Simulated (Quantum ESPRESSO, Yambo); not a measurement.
# A GW chain in Yambo: PbO2 (1T monolayer), part 3 of 3

Wanted: ground state, empty states, screening and self-energy for PbO2 (1T monolayer).

Quantum ESPRESSO 7.5 and Yambo 5.3.0; PBE and many-body steps on it, plane waves. Known limits of the many-body steps: not at the basis limit; no spin-orbit coupling.

So far. Step 3 (Bands along the symmetry lines): The gap is 1.242 eV, as in the run before at this level. Step 4 (Empty states on the mesh, 9×9×1 mesh, 292 bands): On this mesh the gap is 1.245 eV.

**6. Screening and self-energy, 9×9×1 mesh, 144 bands, screening to 142.9 eV**

G0W0 replaces the xc potential by the self-energy, built once from these orbitals. Only a window of levels is corrected, while the sums run over the empty bands that the input names.

This step: G0W0 on PBE, plane waves, norm-conserving pseudopotentials.

Contents of gw2.in:

```
HF_and_locXC
gw0
dyson
ppa
em1d
rim_cut
rim_w
RandQpts= 3000000
RandGvec= 100 RL
CUTGeo= "slab z"
RandGvecW= 9 RL
EXXRLvcs= 76 Ry
VXCRLvcs= 304 Ry
Chimod= "HARTREE"
% BndsRnXp
 1 | 144 |
%
NGsBlkXp= 10.5 Ry
% LongDrXp
 1 | 1 | 0 |
%
% GbndRnge
 1 | 144 |
%
DysSolver= "n"
ExtendOut
PPAPntXp= 27.21138 eV
% QPkrange
 11 | 11 | 16 | 19 |
 1 | 1 | 16 | 19 |
%
```

Started as:

```sh
$ OMP_NUM_THREADS=1 mpirun -n 4 yambo -F gw2.in -J gw2 -C gw2 > gw2.log
```

The program printed:

```text
 Yambo, version 5.3.0

 [02] CORE Variables Setup
 =========================

  [... cell, symmetries and grids as in the set-up ...]

  [02.05] Energies & Occupations
  ==============================

  [X] === General ===
  [X] Electronic Temperature                        :  0.000000  0.000000 [eV K]
  [X] Bosonic    Temperature                        :  0.000000  0.000000 [eV K]
  [X] Finite Temperature mode                       : no
  [X] El. density                                   :  0.23955E+24 [cm-3]
  [X] Fermi Level                                   : -2.832903 [eV]

  [X] === Gaps and Widths ===
  [X] Conduction Band Min                           :  1.245266 [eV]
  [X] Valence Band Max                              :  0.000000 [eV]
  [X] Filled Bands                                  :  17
  [X] Empty Bands                                   :   18  292
  [X] Direct Gap                                    :  1.603029 [eV]
  [X] Direct Gap localized at k                     :  1
  [X] Indirect Gap                                  :  1.245266 [eV]
  [X] Indirect Gap between kpts                     :  11   1
  [X] Last valence band width                       :  0.357763 [eV]
  [X] 1st conduction band width                     :  2.439763 [eV]

 [03] Transferred momenta grid and indexing
 ==========================================

 IBZ Q-points                                      :  12
 BZ  Q-points                                      :   81

 K/Q-points units:
 rlu = crystal or reduced units; cc = cartesian coordinates; iku = interal k-units

 Q [ 1]         [rlu]:  0.000000  0.000000  0.000000
 Q [ 2]         [rlu]: -0.19939E-16  0.11111       0.0000
 Q [ 3]         [rlu]: -0.39878E-16  0.22222       0.0000
 Q [ 4]         [rlu]: -0.59817E-16  0.33333       0.0000
 Q [ 5]         [rlu]: -0.79755E-16  0.44444       0.0000
 Q [ 6]         [rlu]:  0.111111  0.111111  0.000000
 Q [ 7]         [rlu]:  0.111111  0.222222  0.000000
 Q [ 8]         [rlu]:  0.111111  0.333333  0.000000
 Q [ 9]         [rlu]:  0.111111  0.444444  0.000000
 Q [10]         [rlu]:  0.222222  0.222222  0.000000
 Q [11]         [rlu]:  0.222222  0.333333  0.000000
 Q [12]         [rlu]:  0.333333  0.333333  0.000000

 [04] Coloumb potential Random Integration (RIM)
 ===============================================

 Performing RIM of v_slab

  [04.01] RIM initialization
  ==========================

  * Diagonal components only detected *

  8 x (sBL volume)        :  0.025577 [a.u.]
  sBZ random points       :  3000000
  Points outside the sBZ  :  24000829
  RL volume               :  0.258971 [a.u.]
  Integrated volume       :  0.258962 [a.u.]

  [04.02] RIM integrals
  =====================

  Gamma point sphere radius             :  0.029275 [a.u.]
  Points outside the sphere             :  2398884
  [Int_sBZ(q=0) 1/q^2]*(Vol_sBZ)^(-1/3) =:  7.175658
                                 should be <:  7.795600

  Summary of Coulomb integrals for non-metallic bands |Q|[au] RIM/Bare

  Q [1] 0.100000E-4 0.920475 * Q [2] 0.124678 0.875312
  Q [6] 0.215949 0.976526 * Q [3] 0.249357 0.990723
  Q [7] 0.329868 1.005229 * Q [4] 0.374035 1.007390
  Q [10] 0.431899 1.007935 * Q [8] 0.449535 1.007809
  Q [5] 0.498714 1.007195 * Q [11] 0.543461 1.006523
  Q [9] 0.571348 1.006069 * Q [12] 0.647848 1.004968
  Non-periodic chartesian directions : none
  Optical renormalization            :  26.45617 [au]
  Polarizability dimension           : length

 [05] Coloumb potential CutOffslab
 =================================

 Cut directionsZ
 Slab Cutoff:Z
 Symmetry test passed : yes

 [WARNING] [Xp] User bands 1-144 break level degeneracy

 [06] Dipoles
 ============

  [06.01] Setup: observables and procedures
  =========================================

  [WARNING] [x,Vnl] slows the Dipoles computation. To neglect it rename the ns.kb_pp file

 [07] Dynamic Dielectric Matrix (PPA)
 ====================================

 [WR./gw2//ndb.pp]---------------------------------------------------------------
  Brillouin Zone Q/K grids (IBZ/BZ)                :   12   81   12   81
  RL vectors                                       :  13099 [WF]
  Coulomb cutoff potential                         : slab z
  Electronic Temperature                           :  0.000000 [K]
  Bosonic    Temperature                           :  0.000000 [K]
  PPA    diel. fun.  energies                      : Perdew, Burke & Ernzerhof(X)+Perdew, Burke & Ernzerhof(C)
  wavefunctions                                    : Perdew, Burke & Ernzerhof(X)+Perdew, Burke & Ernzerhof(C)
  Global Gauge                                     : length
  X matrix size                                    :   549
  X band range                                     :    1  144
  X e/h energy range                               : -1.000000 -1.000000 [eV]
  X Time ordering                                  : R
  X Hxc Kernel                                     : HARTREE
  X Drude frequency                                :  0.000000  0.000000
  X poles                                          :  100.0000 [o/o]
  RL vectors in the sum                            :  13099
  [r,Vnl] included                                 : yes
  Field direction                                  :  0.707107E-5  0.707107E-5   0.00000
  BZ energy Double Grid                            : no
  BZ energy DbGd points                            : 0
  BZ Q point size factor                           : -1.000000
  X Optical Averaged directions                    : none

 [08] Local Exchange-Correlation + Non-Local Fock
 ================================================

 [VXC] Plane waves :   85605
 [EXS] Plane waves :  10627

 QP @ state[ 1 ] K range:  1  1
 QP @ state[ 1 ] b range:  16  19
 QP @ state[ 2 ] K range:  11  11
 QP @ state[ 2 ] b range:  16  19

 [xc] Functional : Perdew, Burke & Ernzerhof(X)+Perdew, Burke & Ernzerhof(C)
 [xc] LIBXC used to calculate xc functional
  PP Number of Atomic Species                      :  2
  NLCC RL compoments                               :   85605
  PP Number of Atomic Species                      :  2
  NLCC RL compoments                               :   85605

 [xc] E_xc :  -22.91157 [Ha]
      E_xc :  -45.82313 [Ry]

  Local XC kind (lXC) : Perdew, Burke & Ernzerhof(X)+Perdew, Burke & Ernzerhof(C)
  Non-Local XC kind (nlXC) : Hartree-Fock

  Corrections @ K [1] :  [eV]
 <16|nlXC|16> = -24.60408  0.50286E-17 <16|lXC|16> = -20.20683  0.000000
 <17|nlXC|17> = -24.60408  0.63625E-17 <17|lXC|17> = -20.20683  0.37763E-15
 <18|nlXC|18> = -15.66256  0.33404E-17 <18|lXC|18> = -17.10195 -0.56645E-15
 <19|nlXC|19> = -7.811695  0.34811E-18 <19|lXC|19> = -11.71536  0.000000

  Corrections @ K [11] :  [eV]
 <16|nlXC|16> = -24.47408 -0.56080E-17 <16|lXC|16> = -19.42347  0.37763E-15
 <17|nlXC|17> = -24.87417 -0.21008E-16 <17|lXC|17> = -19.61233  0.94408E-16
 <18|nlXC|18> = -15.40106  0.22291E-17 <18|lXC|18> = -19.48612  0.47204E-16
 <19|nlXC|19> = -8.182068  0.92557E-18 <19|lXC|19> = -13.32882 -0.59005E-17

 [09] Dyson equation: Newton solver
 ==================================

  [09.01] RIM-W interpolation
  ===========================

  [WARNING] RIM-W works only for 2D semiconductors with slab cutoff
  Found compatible q grid: 2D
  q_min[ 1 ]:  0.11111      0.75083E-12   0.0000     [rlu]
   0.111111  0.055556  0.000000 [iku]
  q_min[ 2 ]:  0.20096E-11  0.11111       0.0000     [rlu]
  -0.54901E-11  0.11111       0.0000     [iku]
  G-vectors :   9
  G-vectors loaded:   61
  Number of interpolated frequencies:  2

  Evaluating coefficients q = 0
  Evaluating coefficients q = 0

  [09.02] RIM-W integrals
  =======================

  8 x (sBL volume)        :  0.025577 [a.u.]
  sBZ random points       :  3000000
  Points outside the sBZ  :  24000829
  RL volume               :  0.258971 [a.u.]
  Integrated volume       :  0.258962 [a.u.]

  [09.03] RIM integrals
  =====================

  Comparison between head Wc = W - v averages: < Wc > [au] RIM-W/RIM

   < -Wc [Q = 1] > 0.159731E-1 0.128600E-4 * < -Wc [Q = 2] > 0.004255 0.004157
   < -Wc [Q = 3] > 0.976019E-3 0.963754E-3 * < -Wc [Q = 4] > 0.357587E-3 0.354319E-3
   < -Wc [Q = 5] > 0.166328E-3 0.165271E-3 * < -Wc [Q = 6] > 0.001364 0.001344
   < -Wc [Q = 7] > 0.494482E-3 0.489783E-3 * < -Wc [Q = 8] > 0.221313E-3 0.219891E-3
   < -Wc [Q = 9] > 0.114657E-3 0.114136E-3 * < -Wc [Q = 10] > 0.247394E-3 0.245874E-3
   < -Wc [Q = 11] > 0.132980E-3 0.132429E-3 * < -Wc [Q = 12] > 0.811701E-4 0.809346E-4

  Comparison between head Wc = W - v averages: < Wc > [au] RIM-W/RIM

   < -Wc [G = 1,G`=0] > 0.159731E-1 0.128600E-4 * < -Wc [G = 2,G`=0] >-0.962716E-3  0.00000
   < -Wc [G = 3,G`=0] >-0.962744E-3  0.00000 * < -Wc [G = 4,G`=0] > 0.289177E-4  0.00000
   < -Wc [G = 5,G`=0] > 0.289205E-4  0.00000 * < -Wc [G = 6,G`=0] > 0.255670E-4  0.00000
   < -Wc [G = 7,G`=0] > 0.255619E-4  0.00000 * < -Wc [G = 8,G`=0] >-0.883033E-5  0.00000
   < -Wc [G = 9,G`=0] >-0.883001E-5  0.00000

 [10] G0W0 (W PPA)
 =================

 [  GW  ] Bands range     :    1  144
 [GW/PPA] G damping       :  0.100000 [eV]

 QP @ state[ 1 ] K range:  1  1
 QP @ state[ 1 ] b range:  16  19
 QP @ state[ 2 ] K range:  11  11
 QP @ state[ 2 ] b range:  16  19

  Sc/G bands                                       :    1  144
  Sc/G damping                                     :  0.100000 ev
  Sc bands terminator                              : no
  Sx RL components                                 :  10627

  QP @ state[ 1 ] K range                          :  1  1
  QP @ state[ 1 ] b range                          :  16  19
  QP @ state[ 2 ] K range                          :  11  11
  QP @ state[ 2 ] b range                          :  16  19
  GF energies kind                                 : Perdew, Burke & Ernzerhof(X)+Perdew, Burke & Ernzerhof(C)
  GF WF`s kind                                     : Perdew, Burke & Ernzerhof(X)+Perdew, Burke & Ernzerhof(C)
  Xs energies kind                                 : Perdew, Burke & Ernzerhof(X)+Perdew, Burke & Ernzerhof(C)
  Xs WF`s kind                                     : Perdew, Burke & Ernzerhof(X)+Perdew, Burke & Ernzerhof(C)

 [14] Game Over & Game summary
```

This step gave:

```yaml
g0w0_gap_on_the_points_computed: 2.730 eV
starting_gap_on_the_mesh: 1.245 eV
k_of_the_valence_top: 0.2222, 0.3333, 0
k_of_the_conduction_bottom: 0, 0, 0
least_direct_g0w0_gap_on_the_computed_points: 2.988 eV
z_at_the_valence_top: 0.7289
z_at_the_conduction_bottom: 0.7758
```

The gap on the mesh goes from 1.25 eV to 2.73 eV, a correction of +1.48 eV.

Limits: finite bands, cutoff and mesh; no spin-orbit coupling. v1 is the top filled band, c1 the lowest empty one. The levels before and after the correction (eV, zero at the valence-band top of each column):

```csv
,conduction bottom,valence top
Kohn-Sham,1.25,0.00
G0W0,2.73,0.00
```

```csv
,level,energy (eV)
Kohn-Sham,Γ v2-v1,-0.358
Kohn-Sham,Γ c1,1.245
Kohn-Sham,Γ c2,5.163
Kohn-Sham,(0.222 0.333 0) v2,-0.215
Kohn-Sham,(0.222 0.333 0) v1,0.000
Kohn-Sham,(0.222 0.333 0) c1,3.537
Kohn-Sham,(0.222 0.333 0) c2,7.961
G0W0,Γ v2-v1,-0.258
G0W0,Γ c1,2.730
G0W0,Γ c2,6.396
G0W0,(0.222 0.333 0) v2,-0.224
G0W0,(0.222 0.333 0) v1,0.000
G0W0,(0.222 0.333 0) c1,5.652
G0W0,(0.222 0.333 0) c2,9.531
```

**7. Where the time went**

Times are wall times on the hardware named with each run, good to a factor of about two.

| step | time | memory (GiB) |
| --- | --- | --- |
| ground state | 15 s | 0.48 |
| bands along the symmetry lines | 6.5 s | 0.37 |
| empty states on the mesh | 1.7 min | 1.3 |

**8. What came out**

```
PBE gap              : 1.24 eV, indirect
G0W0 gap on the mesh : 2.73 eV
GW settings          : 9×9×1 mesh, 144 bands, screening to 142.9 eV, Godby-Needs plasmon pole
known limits         : not at the basis limit; no spin-orbit coupling
```

In words: G0W0 moves the gap on the mesh from 1.25 eV to 2.73 eV (+1.48 eV), with Z of 0.73 and 0.78 at the edges. Only 2 of the mesh's irreducible points were corrected, so a valley elsewhere could overtake. The dearest step here is «screening and self-energy». Bands and cutoff are finite, so the gap is not at the basis limit. The miss can reach some tenths of an eV and take either sign; the mesh is an error of its own. In the G0W0 run levels were corrected at 2 k points alone, so a gap called «on the mesh» is the least over those, and an edge elsewhere would be missed. Where an edge is built on 6p states of lead, bismuth or thallium, scalar-relativistic gaps usually stand too wide, by a few tenths to over one eV. The many-body steps are scalar-relativistic: spin-orbit coupling is not in them.

[Paths, hosts, dates, memory and timing lines, banners, echoed tables and standing remarks are left out of the program output.]

[Logs are printed without paths, hosts, clocks, repeated set-up lines and the standing remarks that a program may print on its own settings, such as how far it seeks lower states.]

[Runs of the session that timed out or met a known fault of the program may be left out.]

[Hosts, paths, dates, database ids (printed as entryN), source tags and the programs' standing remarks are cut or masked in the printed files.]
